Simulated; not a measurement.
# Lattice dynamics of AgBr (model cell, started as layered BN type), part 2 of 2

How does AgBr (model cell, started as layered BN type) vibrate, and is this structure a minimum?

DFT PBE, scalar-relativistic, plane waves, PAW; PAW set soft_1.

So far. Step 6 (Tight relaxation, k-mesh 9×9×6): The forces vanish by symmetry and the pressure is 0.001 GPa, within the tolerances set. The cell now holds 29.83 Å³/atom. Step 7 (Zone-centre response): Before it was imposed, the acoustic sum rule was missed by 1.0e-4 eV/Å² and the charge sum rule by 0.0079 e. Small misses are needed for a sound result but don't prove that mesh and cutoff are converged. The relaxed cell has a = 4.713, c = 6.201 Å (conventional setting).

The structure was built from a prototype and need not be the compound's stable phase.

### Step 8. The dispersion

Stability and thermal properties need the whole zone. Linear response on a 3×3×2 q mesh gives force constants as far as a supercell of that size would, and the tensors from the zone-centre run are typed in so that the long-range dipole term is interpolated apart.

Contents of input.yaml:

```yaml
crystal:
  lattice:
    - [4.7134688954, 0.0, 0.0]
    - [-2.3567344477, 4.0819838033, 0.0]
    - [0.0, 0.0, 6.2006314807]
  atoms:
    - { symbol: Ag, position: [0.3333333333, 0.6666666667, 0.25] }
    - { symbol: Ag, position: [0.6666666667, 0.3333333333, 0.75] }
    - { symbol: Br, position: [0.6666666667, 0.3333333333, 0.25] }
    - { symbol: Br, position: [0.3333333333, 0.6666666667, 0.75] }
kpoints:
  mp_grid: { grid: [9, 9, 6] }
hamiltonian:
  xc: pbe
  pseudopotentials: { kind: paw, paw: { folder: soft_1 } }
scf:
  occupations: { method: fixed }
output:
  eigenvalues: true
phonons:
  method: dfpt
  qmesh: [3, 3, 2]
  temperatures: { t_max: 1000, t_step: 50 }
  qpath:
    path:
      - [[0.0, 0.0, 0.0], [0.5, 0.0, 0.0], [0.33333333, 0.33333333, 0.0], [0.0, 0.0, 0.0], [0.0, 0.0, 0.5], [0.5, 0.0, 0.5], [0.33333333, 0.33333333, 0.5], [0.0, 0.0, 0.5]]
      - [[0.5, 0.0, 0.5], [0.5, 0.0, 0.0]]
      - [[0.33333333, 0.33333333, 0.5], [0.33333333, 0.33333333, 0.0]]
    npoints: 10
  non_analytic_term:
    high_frequency_dielectric_tensor: [[4.7717, 0.0, 0.0], [0.0, 4.7717, 0.0], [0.0, 0.0, 4.6096]]
    born_effective_charges:
      - { species: Ag, tensor: [[1.385, 0.0, 0.0], [0.0, 1.385, 0.0], [0.0, 0.0, 1.3649]] }
      - { species: Ag, tensor: [[1.385, 0.0, 0.0], [0.0, 1.385, 0.0], [0.0, 0.0, 1.3649]] }
      - { species: Br, tensor: [[-1.385, 0.0, 0.0], [0.0, -1.385, 0.0], [0.0, 0.0, -1.3649]] }
      - { species: Br, tensor: [[-1.385, 0.0, 0.0], [0.0, -1.385, 0.0], [0.0, 0.0, -1.3649]] }
    source: "zone-centre run at this cell"
```

Launch:

```bash
dft run input.yaml --threads 4 --pin off --max-ram 10240MiB --backend cpu --events-out ev --progress --plain --runs-dir out
```

It took 4.4 min on 4 threads of Arm Neoverse V2, shared host; peak memory 1.6 GiB.

This step gave:

| Quantity | Value |
| --- | --- |
| sum-rule residual before enforcement | 7.97e-5 eV/Å² |
| lowest frequency on the path | -26.85 cm⁻¹ |
| highest frequency on the path or at a solved wavevector | 142.4 cm⁻¹ |
| lowest mode on the q mesh (acoustic modes at Γ apart) | -26.85 cm⁻¹ |

Frequencies (cm⁻¹) solved at each irreducible wavevector; negative means imaginary. Frequencies by wavevector, by row:

```csv
q in reciprocal lattice units,star,mode 1,mode 2,mode 3,mode 4,mode 10,mode 11,mode 12
0 0 0,1,-26.9,0,0,0,112.6,121.9,121.9
0 0 -0.5,1,21.8,21.8,21.8,21.8,117.2,117.2,117.2
0 0.3333 0,6,7.7,15.7,26,34.2,127.5,131.3,134.2
0 0.3333 -0.5,6,27.3,27.3,35,35,125.7,130.4,130.4
0.3333 0.3333 0,2,20.6,20.6,25.8,40.6,120.1,129.2,142.4
0.3333 0.3333 -0.5,2,32.8,32.8,34.7,34.7,123.1,136.1,136.1
```

Interpolated from a 3×3×2 q mesh, with the LO-TO term (at Γ the limit along the path; where Γ stands inside the path, tables give the limit on arrival). Phonon branches along the path, in cm⁻¹:

```csv
point,branch 1,branch 2,branch 3,branch 4,branch 9,branch 10,branch 11,branch 12
Γ,-27,0,0,0,113,122,122,141
halfway,-11,13,24,27,118,126,128,137
M,16,18,24,39,121,129,129,134
halfway,17,22,23,40,122,123,128,139
K,21,21,26,41,120,120,129,142
halfway,-5,17,26,30,121,126,129,136
Γ,-27,0,0,0,113,122,122,141
halfway,12,12,28,28,114,114,121,121
A,22,22,22,22,117,117,117,117
halfway,26,26,34,34,123,123,129,129
L,29,29,36,36,128,128,130,130
halfway,30,30,36,36,125,125,134,134
H,33,33,35,35,123,123,136,136
halfway,28,28,35,35,125,125,130,130
A,22,22,22,22,117,117,117,117
jump to L,29,29,36,36,128,128,130,130
halfway,21,27,32,36,123,129,130,132
M,16,18,24,39,121,129,129,134
jump to H,33,33,35,35,123,123,136,136
halfway,29,29,29,39,122,122,131,141
K,21,21,26,41,120,120,129,142
```

Tetrahedra on a 15×15×10 mesh, mean over bins of 2 cm-1. Interpolated from a 3×3×2 q mesh. Phonon density of states against wavenumber; read off at these points:

```csv
wavenumber (cm⁻¹),phonon density of states (1/cm⁻¹/cell)
-27.0,1.0e-5
-23.0,3.1e-4
-17.0,9.6e-4
-13.0,0.00154
-9.0,0.00212
-5.0,0.00266
1.0,0.00364
5.0,0.00653
9.0,0.0177
15.0,0.0510
19.0,0.107
23.0,0.143
29.0,0.220
33.0,0.190
35.0,0.265
37.0,0.189
41.0,0.113
47.0,0.0660
51.0,0.0549
55.0,0.0451
61.0,0.0430
65.0,0.0480
69.0,0.0544
75.0,0.0481
79.0,0.0835
83.0,0.101
87.0,0.125
93.0,5.4e-4
97.0,0
101.0,0
107.0,0
111.0,0
115.0,0.0223
121.0,0.161
125.0,0.265
127.0,0.298
129.0,0.295
133.0,0.125
139.0,0.0455
143.0,5.3e-4
```

Phonopy on the run's constants, 13x13x9 mesh, Gaussian sigma 2.0 cm-1. Interpolated from a 3×3×2 q mesh. Table of partial phonon density of states by wavenumber; read off at these points; values in 1/cm⁻¹/cell:

```csv
wavenumber (cm⁻¹),Ag,Br
-35.0,0,0
-30.0,4.7e-5,5.3e-5
-25.0,6.1e-4,5.9e-4
-20.0,9.6e-4,5.0e-4
-15.0,0.00164,3.0e-4
-10.0,0.00154,6.0e-5
-5.0,8.6e-4,3.0e-5
0.0,5.9e-4,2.3e-4
5.0,0.00530,0.00171
10.0,0.0218,0.00563
15.0,0.0415,0.0128
20.0,0.0806,0.0322
25.0,0.137,0.0439
30.0,0.151,0.0541
35.0,0.167,0.0585
40.0,0.0652,0.0720
45.0,0.0213,0.0526
50.0,0.0160,0.0379
55.0,0.0144,0.0318
60.0,0.0144,0.0284
65.0,0.0173,0.0307
70.0,0.0213,0.0328
75.0,0.0284,0.0291
80.0,0.0499,0.0340
85.0,0.0859,0.0267
85.9,0.0896,0.0245
90.0,0.0582,0.0107
95.0,0.0031,4.4e-4
100.0,3.3e-6,0
105.0,0,0
110.0,5.6e-4,7.9e-4
115.0,0.00963,0.0150
120.0,0.0352,0.0874
125.0,0.0610,0.205
127.2,0.0629,0.216
130.0,0.0522,0.179
135.0,0.0282,0.0860
140.0,0.00924,0.0288
145.0,4.5e-4,0.00153
150.0,0,0
```

Symmetry leaves 6 wavevectors to solve. The lowest mode among them, the acoustic zeros apart, lies at Γ and is imaginary, 26.9i cm⁻¹, so the energy falls along it.

### Step 9. Isotope substitution, element Ag, natural mass 107.868 amu

An isotope changes the mass and not the force constants, so no new electronic calculation is needed; the shifts show which modes move this element.

The same force constants with the mass of Ag changed from 107.868 to 108.905 u (phonopy, no LO-TO term). Both lists are sorted by frequency; levels can cross, so a row need not hold one and the same mode. Modes under 3 cm⁻¹ are left out. Isotope shifts, by row, the first 40 of 45 rows:

```csv
q,rank,natural mass (cm⁻¹),changed mass (cm⁻¹)
0 0 0,1,-26.85,-26.79
0 0 0,5,28.2,28.07
0 0 0,6,29.86,29.77
0 0 0,7,29.86,29.77
0 0 0,8,91.87,91.85
0 0 0,9,112.6,112.4
0 0 0,10,112.6,112.4
0 0 0,11,121.9,121.7
0 0 0,12,121.9,121.7
0 0 -0.5,1,21.79,21.73
0 0 -0.5,2,21.79,21.73
0 0 -0.5,3,21.79,21.73
0 0 -0.5,4,21.79,21.73
0 0 -0.5,5,45.09,44.89
0 0 -0.5,6,45.09,44.89
0 0 -0.5,7,77.69,77.67
0 0 -0.5,8,77.69,77.67
0 0 -0.5,9,117.2,117
0 0 -0.5,10,117.2,117
0 0 -0.5,11,117.2,117
0 0 -0.5,12,117.2,117
0 0.3333 0,1,7.65,7.61
0 0.3333 0,2,15.66,15.61
0 0.3333 0,3,25.97,25.85
0 0.3333 0,4,34.19,34.07
0 0.3333 0,5,35.02,35.02
0 0.3333 0,6,69.06,68.82
0 0.3333 0,7,74.65,74.35
0 0.3333 0,8,80.05,80.04
0 0.3333 0,9,119.8,119.6
0 0.3333 0,10,127.5,127.4
0 0.3333 0,11,131.3,131.1
0 0.3333 0,12,134.2,134.1
0 0.3333 -0.5,1,27.32,27.23
0 0.3333 -0.5,2,27.32,27.23
0 0.3333 -0.5,3,35.02,34.87
0 0.3333 -0.5,4,35.02,34.87
0 0.3333 -0.5,5,47.36,47.33
0 0.3333 -0.5,6,47.36,47.33
0 0.3333 -0.5,7,77.57,77.28
```

A mode of this element alone would shift by -0.48 %. The highest zone-centre frequency without the field goes from 121.9 to 121.7 cm⁻¹ (-0.2 %).

### Step 10. Isotope substitution, element Br, natural mass 79.904 amu

The same for Br, from 79.90 to 80.92 u.

The same force constants with the mass of Br changed from 79.904 to 80.916 u (phonopy, no LO-TO term). Both lists are sorted by frequency; levels can cross, so a row need not hold one and the same mode. Modes under 3 cm⁻¹ are left out. Isotope shifts, by row, the first 40 of 45 rows:

```csv
q,rank,natural mass (cm⁻¹),changed mass (cm⁻¹)
0 0 0,1,-26.85,-26.75
0 0 0,5,28.2,28.19
0 0 0,6,29.86,29.79
0 0 0,7,29.86,29.79
0 0 0,8,91.87,91.32
0 0 0,9,112.6,112.2
0 0 0,10,112.6,112.2
0 0 0,11,121.9,121.4
0 0 0,12,121.9,121.4
0 0 -0.5,1,21.79,21.74
0 0 -0.5,2,21.79,21.74
0 0 -0.5,3,21.79,21.74
0 0 -0.5,4,21.79,21.74
0 0 -0.5,5,45.09,45.08
0 0 -0.5,6,45.09,45.08
0 0 -0.5,7,77.69,77.23
0 0 -0.5,8,77.69,77.23
0 0 -0.5,9,117.2,116.8
0 0 -0.5,10,117.2,116.8
0 0 -0.5,11,117.2,116.8
0 0 -0.5,12,117.2,116.8
0 0.3333 0,1,7.65,7.65
0 0.3333 0,2,15.66,15.63
0 0.3333 0,3,25.97,25.96
0 0.3333 0,4,34.19,34.13
0 0.3333 0,5,35.02,34.8
0 0.3333 0,6,69.06,68.93
0 0.3333 0,7,74.65,74.57
0 0.3333 0,8,80.05,79.57
0 0.3333 0,9,119.8,119.3
0 0.3333 0,10,127.5,126.9
0 0.3333 0,11,131.3,130.7
0 0.3333 0,12,134.2,133.6
0 0.3333 -0.5,1,27.32,27.26
0 0.3333 -0.5,2,27.32,27.26
0 0.3333 -0.5,3,35.02,34.99
0 0.3333 -0.5,4,35.02,34.99
0 0.3333 -0.5,5,47.36,47.1
0 0.3333 -0.5,6,47.36,47.1
0 0.3333 -0.5,7,77.57,77.47
```

A mode of this element alone would shift by -0.63 %. The highest zone-centre frequency without the field goes from 121.9 to 121.4 cm⁻¹ (-0.4 %).

### Step 11. Outcome

```json
{"space group after relaxation (within 0.01 Å)": "P6_3/mmc", "volume per atom": "29.8 Å³", "gap on the k-mesh": "1.17 eV", "highest optical mode at the zone centre (no LO-TO term)": "122 cm⁻¹", "top of the zone-centre spectrum with the field": "141 cm⁻¹", "lowest optical zone-centre mode": "-26.9 cm⁻¹", "mean high-frequency dielectric constant": "4.72", "largest Born charge (third of the trace)": "1.38 e", "lowest mode on the q mesh (acoustic modes at Γ apart)": "-26.9 cm⁻¹", "highest frequency on the path or at a solved wavevector": "142 cm⁻¹", "imaginary modes on the 3×3×2 q mesh": "yes"}
```

**Reading.** Modes are clearly imaginary (beyond 10i cm⁻¹) at 1 of the 6 irreducible wavevectors, most at Γ (26.9i cm⁻¹), so this structure is not a minimum of the energy. Without the field, the optical modes at Γ span -27 to 122 cm⁻¹ (negative means imaginary). The highest mode in this list at Γ, 121.9 cm⁻¹, has its largest share on Br (65 % of the kinetic energy). With the macroscopic field of the longitudinal modes the top of the zone-centre spectrum lies at 141 cm⁻¹, against 122 cm⁻¹ without it. Among the real modes, the strongest infrared line is at 113 cm⁻¹. Averaged over orientations, the strongest Raman line at 532 nm and 300 K is at 122 cm⁻¹. The tensors are the static, non-resonant ones, while 532 nm light (2.33 eV) lies above the computed gap. The program warns that the interpolation holds no quadrupole term, so branches close to Γ can be off in this crystal. The starting cell was built on a prototype and not taken from a measurement, so the phase need not exist. These are harmonic frequencies at zero temperature: anharmonic shifts, linewidths and thermal expansion are left out.

[Logs are printed without paths, hosts, clocks, repeated set-up lines and the standing remarks that a program may print on its own settings, such as how far it seeks lower states.]

[Hosts, paths, dates, database ids (printed as entryN), source tags and the programs' standing remarks are cut or masked in the printed files.]
